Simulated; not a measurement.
**Fe(100) / 3 layers LiH / Fe(100) under bias**

How much leaks through the barrier in Fe(100) / 3 layers LiH / Fe(100)?

Method: plane-wave DFT, PBE+D3(BJ), PAW files, collinear spin; relaxation of a short slab with its lowest layers held; PAW set soft_1, in the first sound run; inputs show where later runs differ.

Report form: the programs' logs are mostly left out.

## 1. Set-up

The cell holds 14 atoms: 8 Fe, 3 H and 3 Li. Cell: a = 2.866 Å, b = 2.866 Å, c = 31.294 Å, α = 90.0°, β = 90.0°, γ = 90.0°. It derives from LiH and Fe. Vacuum lies along c.

## 2. Relaxing the junction's middle

The distances at the junction aren't known in advance. A short slab of four layers a side finds them cheaply; its lowest layers are held. D3(BJ) dispersion is added in case the barrier binds weakly; it also acts between the metal's atoms, where it tends to overbind.

o

input.yaml

```yaml
crystal:
  lattice:
    - [2.8665, 0.0, 0.0]
    - [0.0, 2.8665, 0.0]
    - [0.0, 0.0, 31.2943283507]
  atoms:
    - { symbol: Fe, position: [0.5, 0.5, 0.1917280324], spin: 3.0 }
    - { symbol: Fe, position: [0.0, 0.0, 0.2375270661], spin: 3.0 }
    - { symbol: Fe, position: [0.5, 0.5, 0.2833260999], spin: 3.0 }
    - { symbol: Fe, position: [0.0, 0.0, 0.3291251336], spin: 3.0 }
    - { symbol: H, position: [0.0, 0.0, 0.3863633299] }
    - { symbol: Li, position: [0.5, 0.5, 0.3863633299] }
    - { symbol: H, position: [0.5, 0.5, 0.4520679919] }
    - { symbol: Li, position: [0.0, 0.0, 0.4520679919] }
    - { symbol: H, position: [0.0, 0.0, 0.5177726539] }
    - { symbol: Li, position: [0.5, 0.5, 0.5177726539] }
    - { symbol: Fe, position: [0.0, 0.0, 0.5750108502], spin: 3.0 }
    - { symbol: Fe, position: [0.5, 0.5, 0.6208098839], spin: 3.0 }
    - { symbol: Fe, position: [0.0, 0.0, 0.6666089177], spin: 3.0 }
    - { symbol: Fe, position: [0.5, 0.5, 0.7124079514], spin: 3.0 }
magnetization:
  spin_polarized: true
kpoints:
  mp_grid: { grid: [9, 9, 1] }
hamiltonian:
  xc: pbe
  dispersion: d3bj
  pseudopotentials: { kind: paw, paw: { folder: soft_1 } }
scf:
  occupations: { method: fermi_dirac, width: 0.1 }
relax:
  f_tol: 0.03
  max_steps: 80
  constraints: [{ sites: [0, 1] }]
output:
  write_potential: true
  write_density: true
  volumetric_format: npy
```

The run is started by

```bash
$ dft run input.yaml --threads 4 --pin off --max-ram 15360MiB --backend cpu --events-out ev --progress --plain --runs-dir out
```

Run time: 15 min. Hardware: 4 threads of Arm Neoverse V2, shared host; peak memory 1.3 GiB; 57 min of CPU time.

Relaxation path (22 of 35):

| step | energy less that of the first step (eV) | largest force component (eV/Å) |
| --- | --- | --- |
| 1 | 0.0000 | 4.6004 |
| 3 | -0.1295 | 1.0755 |
| 4 | -0.2516 | 0.6862 |
| 6 | -0.1499 | 0.1622 |
| 7 | -0.2698 | 1.9363 |
| 9 | -0.2888 | 0.6155 |
| 11 | -0.3068 | 0.1394 |
| 12 | -0.3079 | 0.1284 |
| 14 | -0.3499 | 0.7419 |
| 16 | -0.5163 | 0.5073 |
| 17 | -0.2401 | 0.5374 |
| 19 | -0.4026 | 0.3498 |
| 20 | -0.4756 | 6.4641 |
| 22 | -0.5275 | 0.3514 |
| 24 | -0.3869 | 1.5042 |
| 25 | -0.4077 | 0.1398 |
| 27 | -0.5329 | 0.1215 |
| 29 | -0.4134 | 1.4532 |
| 30 | -0.5307 | 0.3383 |
| 32 | -0.5328 | 0.3732 |
| 33 | -0.5331 | 0.0918 |
| 35 | -0.5334 | 0.0230 |

Relaxation steps 5, 6, 17, 18, 19, 20, 24, 25 and 6 more were tried and not accepted.

The atoms that moved most (Å):

| atom | dx | dy | dz | length |
| --- | --- | --- | --- | --- |
| Fe12 | 0.000 | 0.000 | -1.128 | 1.128 |
| Fe13 | 0.000 | 0.000 | -1.078 | 1.078 |
| Fe14 | 0.000 | 0.000 | -1.070 | 1.070 |
| Fe11 | 0.000 | 0.000 | -0.878 | 0.878 |
| H9 | 0.000 | 0.000 | -0.706 | 0.706 |
| Li10 | 0.000 | 0.000 | -0.680 | 0.680 |
| Li8 | 0.000 | 0.000 | -0.533 | 0.533 |
| H7 | 0.000 | 0.000 | -0.533 | 0.533 |

Numbers from this step:

| Property | Result |
| --- | --- |
| free energy | -36507.7621 eV |
| energy at zero smearing | -36507.6172 eV |
| Fermi energy | 5.311 eV |
| magnetization | 16.13 μB |
| absolute magnetization | 17.29 μB |

The largest force component on a free atom ends at 0.023 eV/Å, under the tolerance of 0.03, after 35 steps.

## 3. The bias sweep

Bulk layers are now laid under and over the relaxed middle, so that the leads repeat exactly. The density is solved on a 7×7 mesh with one point along the slab's normal, since vacuum closes the cell; the transmission takes a finer 18×18 mesh, because tunnelling weighs small parts of the zone. The current is taken at 300 K, and the energy step of 0.036 eV resolves that Fermi function; the density is filled with the wider smearing of 0.1 eV, which the coarser mesh needs. The outer part of each lead acts as a reservoir.

e

This step: plane-wave DFT, PBE, PAW files, collinear spin; density and current solved under bias between two reservoirs (Landauer), middle relaxed in a short slab, bulk layers laid on; PAW set soft_1.

System of this step: Fe(100) / 3 layers LiH / Fe(100). The cell holds 37 atoms: 31 Fe, 3 H and 3 Li. Its edges and angles: a = 2.866 Å, b = 2.866 Å, c = 62.131 Å, α = 90.0°, β = 90.0°, γ = 90.0°. It derives from LiH and Fe. Regions: left lead, 16 atoms (16 Fe); barrier, 6 atoms (3 H and 3 Li); right lead, 15 atoms (15 Fe). Vacuum lies along c.

input.yaml

```yaml
crystal:
  lattice:
    - [2.8665, 0.0, 0.0]
    - [0.0, 2.8665, 0.0]
    - [0.0, 0.0, 62.1308232365]
  atoms:
    - { symbol: Fe, position: [0.5, 0.5, 0.1126654957], spin: 3.0 }
    - { symbol: Fe, position: [0.0, 0.0, 0.135733756], spin: 3.0 }
    - { symbol: Fe, position: [0.5, 0.5, 0.1588020162], spin: 3.0 }
    - { symbol: Fe, position: [0.0, 0.0, 0.1818702765], spin: 3.0 }
    - { symbol: Fe, position: [0.5, 0.5, 0.2049385367], spin: 3.0 }
    - { symbol: Fe, position: [0.0, 0.0, 0.228006797], spin: 3.0 }
    - { symbol: Fe, position: [0.5, 0.5, 0.2510750572], spin: 3.0 }
    - { symbol: Fe, position: [0.0, 0.0, 0.2741433175], spin: 3.0 }
[... 25 atom lines left out ...]
    - { symbol: Fe, position: [0.5, 0.5, 0.8181297235], spin: 3.0 }
    - { symbol: Fe, position: [0.0, 0.0, 0.8411979838], spin: 3.0 }
    - { symbol: Fe, position: [0.5, 0.5, 0.864266244], spin: 3.0 }
    - { symbol: Fe, position: [0.0, 0.0, 0.8873345043], spin: 3.0 }
magnetization:
  spin_polarized: true
kpoints:
  mp_grid: { grid: [7, 7, 1] }
hamiltonian:
  xc: pbe
  pseudopotentials: { kind: paw, paw: { folder: soft_1 } }
scf:
  occupations: { method: fermi_dirac, width: 0.1 }
  max_iter: 80
output:
  current_voltage:
    leads: [[5, 7], [30, 32]]
    bias: [0.25, 0.5, 1.0]
    kmesh: [18, 18]
    de: 0.036
    electrode_ends: [15, 22]
  write_potential: true
  write_density: true
  volumetric_format: npy
  elf: true
```

Run time: 68 min. Hardware: 4 threads; peak memory 6.9 GiB; 4.1 h of CPU time.

This step gave:

| Property | Result |
| --- | --- |
| free energy | -139555.5351 eV |
| energy at zero smearing | -139555.0019 eV |
| Fermi energy | 12.16 eV |
| magnetization | 67.79 μB |
| absolute magnetization | 71.64 μB |
| conductance at 0 V | 1.54e13 S/m² |
| conductance at 0 V per cell | 0.01638 G₀ |
| current at 0.25 V | 2.69e-7 A |
| voltage drop at 0.25 V | 0.2476 V |
| current at 0.5 V | 5.29e-7 A |
| voltage drop at 0.5 V | 0.4975 V |
| current at 1 V | 1.14e-6 A |
| voltage drop at 1 V | 0.9944 V |
| cell area | 8.217 Å² |
| I/V at the lowest positive bias, per cell | 0.01390 G₀ |

Cell area 8.217 Å². The current through one cell by bias:

| bias (V) | I (μA) | current ampere up (μA) | current_ampere down (μA) |
| --- | --- | --- | --- |
| 0.000 | 0 | 0 | 0 |
| 0.250 | 0.269 | 0.143 | 0.126 |
| 0.500 | 0.529 | 0.405 | 0.124 |
| 1.000 | 1.14 | 1.05 | 0.0847 |

Curves for up to five of the biases; the window between the two Fermi levels is ±V/2. Table of transmission per spin, zone mean, spin up by energy, zero at the mean Fermi level; read off at these points:

| energy (eV) | 0 V | 0.25 V | 0.5 V | 1 V |
| --- | --- | --- | --- | --- |
| -0.792 | - | - | - | 0.00426 |
| -0.720 | - | - | - | 0.00710 |
| -0.648 | - | - | - | 0.00547 |
| -0.612 | - | - | - | 0.00369 |
| -0.540 | - | - | 0.00550 | 0.00493 |
| -0.468 | - | - | 0.00732 | 0.00602 |
| -0.396 | - | 0.00949 | 0.00972 | 0.00683 |
| -0.360 | - | 0.00899 | 0.00985 | 0.00755 |
| -0.288 | 0.0140 | 0.00817 | 0.0109 | 0.00856 |
| -0.216 | 0.0111 | 0.00894 | 0.00966 | 0.0105 |
| -0.144 | 0.0115 | 0.0110 | 0.0106 | 0.0160 |
| -0.108 | 0.0125 | 0.0114 | 0.0107 | 0.0279 |
| -0.036 | 0.0165 | 0.0137 | 0.0120 | 0.0735 |
| 0.000 | 0.0153 | 0.0140 | 0.0115 | 0.0555 |
| 0.036 | 0.0182 | 0.0167 | 0.0131 | 0.0424 |
| 0.108 | 0.0206 | 0.0179 | 0.0151 | 0.0335 |
| 0.144 | 0.0206 | 0.0202 | 0.0226 | 0.0287 |
| 0.216 | 0.0247 | 0.0220 | 0.0526 | 0.0277 |
| 0.288 | 0.0598 | 0.0419 | 0.0463 | 0.0318 |
| 0.360 | - | 0.0743 | 0.0479 | 0.0332 |
| 0.396 | - | 0.0557 | 0.0500 | 0.0403 |
| 0.468 | - | - | 0.0526 | 0.0451 |
| 0.540 | - | - | 0.0572 | 0.0543 |
| 0.612 | - | - | - | 0.0625 |
| 0.648 | - | - | - | 0.0641 |
| 0.720 | - | - | - | 0.0723 |
| 0.792 | - | - | - | 0.0804 |

Curves for up to five of the biases; the window between the two Fermi levels is ±V/2. The transmission per spin, zone mean, spin down by energy, zero at the mean Fermi level; read off at these points:

| energy (eV) | 0 V | 0.25 V | 0.5 V | 1 V |
| --- | --- | --- | --- | --- |
| -0.792 | - | - | - | 0.00117 |
| -0.720 | - | - | - | 0.00239 |
| -0.648 | - | - | - | 0.00234 |
| -0.540 | - | - | 0.00384 | 0.00139 |
| -0.468 | - | - | 0.00624 | 0.00195 |
| -0.396 | - | 0.00810 | 0.00415 | 0.00288 |
| -0.324 | - | 0.0132 | 0.00327 | 0.00274 |
| -0.252 | 0.0246 | 0.00735 | 0.00386 | 0.00379 |
| -0.180 | 0.0331 | 0.00620 | 0.00633 | 0.00388 |
| -0.144 | 0.0162 | 0.00634 | 0.00847 | 0.00151 |
| -0.072 | 0.0113 | 0.0104 | 0.00711 | 0.00162 |
| 0.000 | 0.0187 | 0.0175 | 0.00706 | 0.00257 |
| 0.072 | 0.0234 | 0.0137 | 0.00786 | 7.5e-4 |
| 0.144 | 0.0278 | 0.0125 | 0.00279 | 9.2e-4 |
| 0.216 | 0.0287 | 0.0138 | 0.00417 | 8.8e-4 |
| 0.252 | 0.0211 | 0.00405 | 0.00524 | 6.9e-4 |
| 0.324 | - | 0.00550 | 6.3e-4 | 8.5e-4 |
| 0.396 | - | 0.00542 | 6.5e-4 | 0.00136 |
| 0.468 | - | - | 0.00105 | 0.00228 |
| 0.540 | - | - | 0.00146 | 0.00495 |
| 0.648 | - | - | - | 0.0107 |
| 0.720 | - | - | - | 0.0236 |
| 0.792 | - | - | - | 0.0207 |

Table of open channels of the leads at 0 V, zone mean by energy, zero at the Fermi level:

| energy (eV) | channels left up | channels_left down | channels right up | channels_right down |
| --- | --- | --- | --- | --- |
| -0.288 | 2.19 | 1.19 | 2.17 | 1.18 |
| -0.252 | 2.20 | 1.13 | 2.10 | 1.12 |
| -0.216 | 2.17 | 1.10 | 2.17 | 1.10 |
| -0.180 | 2.20 | 1.03 | 2.15 | 1.03 |
| -0.144 | 2.18 | 1.03 | 2.18 | 1.03 |
| -0.108 | 2.10 | 0.994 | 2.10 | 0.994 |
| -0.072 | 2.07 | 0.969 | 2.07 | 0.969 |
| -0.036 | 2.04 | 0.858 | 2.06 | 0.858 |
| 0.000 | 1.93 | 0.883 | 1.88 | 0.883 |
| 0.036 | 1.91 | 0.870 | 1.86 | 0.870 |
| 0.072 | 1.76 | 0.815 | 1.76 | 0.815 |
| 0.108 | 1.54 | 0.796 | 1.54 | 0.796 |
| 0.144 | 1.44 | 0.846 | 1.44 | 0.846 |
| 0.180 | 1.23 | 0.883 | 1.24 | 0.883 |
| 0.216 | 1.21 | 0.907 | 1.21 | 0.907 |
| 0.252 | 1.16 | 0.858 | 1.13 | 0.858 |
| 0.288 | 1.10 | 0.895 | 1.10 | 0.895 |

Hartree potential energy less that at 0 V, planar mean against z:

| z (Å) | 0.25 V (eV) | 0.5 V (eV) | 1 V (eV) |
| --- | --- | --- | --- |
| 0 | -0.00271 | -0.00537 | -0.0109 |
| 2 | 0.0450 | 0.0901 | 0.180 |
| 4 | 0.0919 | 0.184 | 0.367 |
| 6 | 0.123 | 0.246 | 0.491 |
| 8 | 0.122 | 0.244 | 0.487 |
| 10 | 0.122 | 0.244 | 0.487 |
| 12 | 0.122 | 0.244 | 0.486 |
| 14 | 0.122 | 0.243 | 0.485 |
| 16 | 0.121 | 0.242 | 0.483 |
| 18 | 0.120 | 0.242 | 0.482 |
| 20 | 0.120 | 0.242 | 0.483 |
| 22 | 0.121 | 0.243 | 0.484 |
| 24 | 0.121 | 0.242 | 0.483 |
| 26 | 0.121 | 0.243 | 0.485 |
| 28 | 0.121 | 0.242 | 0.483 |
| 30 | 0.0911 | 0.186 | 0.378 |
| 32 | -0.0104 | -0.0174 | -0.0182 |
| 34 | -0.103 | -0.210 | -0.421 |
| 36 | -0.127 | -0.253 | -0.507 |
| 38 | -0.127 | -0.255 | -0.513 |
| 40 | -0.127 | -0.255 | -0.511 |
| 42 | -0.127 | -0.256 | -0.512 |
| 44 | -0.127 | -0.255 | -0.511 |
| 46 | -0.127 | -0.255 | -0.511 |
| 48 | -0.128 | -0.256 | -0.512 |
| 50 | -0.128 | -0.256 | -0.512 |
| 52 | -0.128 | -0.256 | -0.513 |
| 54 | -0.128 | -0.256 | -0.513 |
| 56 | -0.129 | -0.258 | -0.518 |
| 58 | -0.101 | -0.201 | -0.402 |
| 60 | -0.0536 | -0.107 | -0.214 |

Spin density in the ca plane at fractional y = 0.000, with atoms of Fe and H and Li within 0.2 Å of it.

Ten even steps from '0' (0.0 e/Å³) to '9' (4.2 e/Å³), each cell a mean:
```
02661000027610000110000000000000000002100002
00110000001100000000000000000000000000000000
00000000000000000000000000000000000000000000
00000000000000000000000000000000000000000000
00000000000000000000000000000000000000000000
00000000000000000000000000000000000000000000
01331000014300000110000000000000000001000001
03883000039820000120000000000000000002100003
```
Columns run along c (16.0 Å, from fractional 0.35 to 0.61 of the cell), rows up along a (2.9 Å). Atoms in or near the plane, at fractional coordinates: Fe at (0.37, 0.00), Fe at (0.41, 0.00), Fe at (0.46, 0.00), H at (0.48, 0.00), Li at (0.51, 0.00), H at (0.54, 0.00), Fe at (0.57, 0.00).

Valence density in the ca plane at fractional y = 0.000, with atoms of Fe and H and Li within 0.2 Å of it. It is the smooth field of the valence electrons, not physical close to the nuclei.

Values in e/Å³, 5 rows by 16 columns, each cell a mean:
```
 0  7  4  0  9  2  1 10  1  0  1  1  0  1 10  1
 0  0  0  0  0  0  0  1  0  0  0  0  0  0  1  0
 0  0  0  0  0  0  0  0  0  0  0  0  0  0  0  0
 0  1  1  0  1  1  0  2  0  0  0  0  0  0  2  0
 0 12  7  0 14  4  1 16  1  1  2  2  1  1 17  1
```
Columns run along c (16.0 Å, from fractional 0.34 to 0.60 of the cell), rows up along a (2.9 Å). Atoms in or near the plane, at fractional coordinates: Fe at (0.37, 0.00), Fe at (0.41, 0.00), Fe at (0.46, 0.00), H at (0.48, 0.00), Li at (0.51, 0.00), H at (0.54, 0.00), Fe at (0.57, 0.00).

ELF of down spins in the ca plane at fractional y = 0.000, with atoms of Fe and H and Li within 0.2 Å of it. It is the smooth field of the valence electrons, not physical close to the nuclei.

Values in units of 1e-1, 5 rows by 16 columns, each cell a mean:
```
3.5 4.3 3.2 3.4 5.0 2.9 3.0 5.2 5.2 8.7 2.8 2.5 9.3 4.5 5.2 3.0
4.9 2.2 3.0 4.9 1.9 3.1 4.0 1.9 3.5 4.1 0.6 0.7 4.5 3.1 1.9 4.3
4.8 4.3 4.6 4.9 4.1 4.4 4.6 4.0 3.3 1.6 1.1 1.0 1.8 3.5 4.1 4.6
4.7 2.0 2.4 4.6 1.9 2.6 3.6 1.9 4.0 6.1 0.6 0.7 6.7 3.4 2.0 3.9
2.9 5.4 3.8 2.9 6.4 3.2 2.8 6.9 5.5 9.1 4.2 3.8 9.6 4.9 6.9 2.7
```
Columns run along c (16.0 Å, from fractional 0.34 to 0.60 of the cell), rows up along a (2.9 Å). Atoms in or near the plane, at fractional coordinates: Fe at (0.37, 0.00), Fe at (0.41, 0.00), Fe at (0.46, 0.00), H at (0.48, 0.00), Li at (0.51, 0.00), H at (0.54, 0.00), Fe at (0.57, 0.00).

The biased cycles converged, and the potential of a lead differs from one period to the next by at most 45 meV, within some hundredths of an eV as wanted.

By hand: at 1 V the transmission averages 0.0146 per spin between −V/2 and V/2, so I ≈ G0 T V = 7.748×10⁻⁵ S × 0.0146 × 1 V = 1.1e-6 A, against 1.1e-6 A from the program's sum.

## 4. Differences of the sweep

i

This step: plane-wave DFT, PBE, PAW files, collinear spin; density and current solved under bias between two reservoirs (Landauer), differences of the sweep; PAW set soft_1.

Table of dI/dV by differences by bias:

| bias (V) | dI/dV by differences (G0 a cell) |
| --- | --- |
| 0.125 | 0.0139 |
| 0.375 | 0.0134 |
| 0.750 | 0.0157 |

[end of part 1 of 2]

[Logs are printed without paths, hosts, clocks, repeated set-up lines and the standing remarks that a program may print on its own settings, such as how far it seeks lower states.]

[Hosts, paths, dates, database ids (printed as entryN), source tags and the programs' standing remarks are cut or masked in the printed files.]
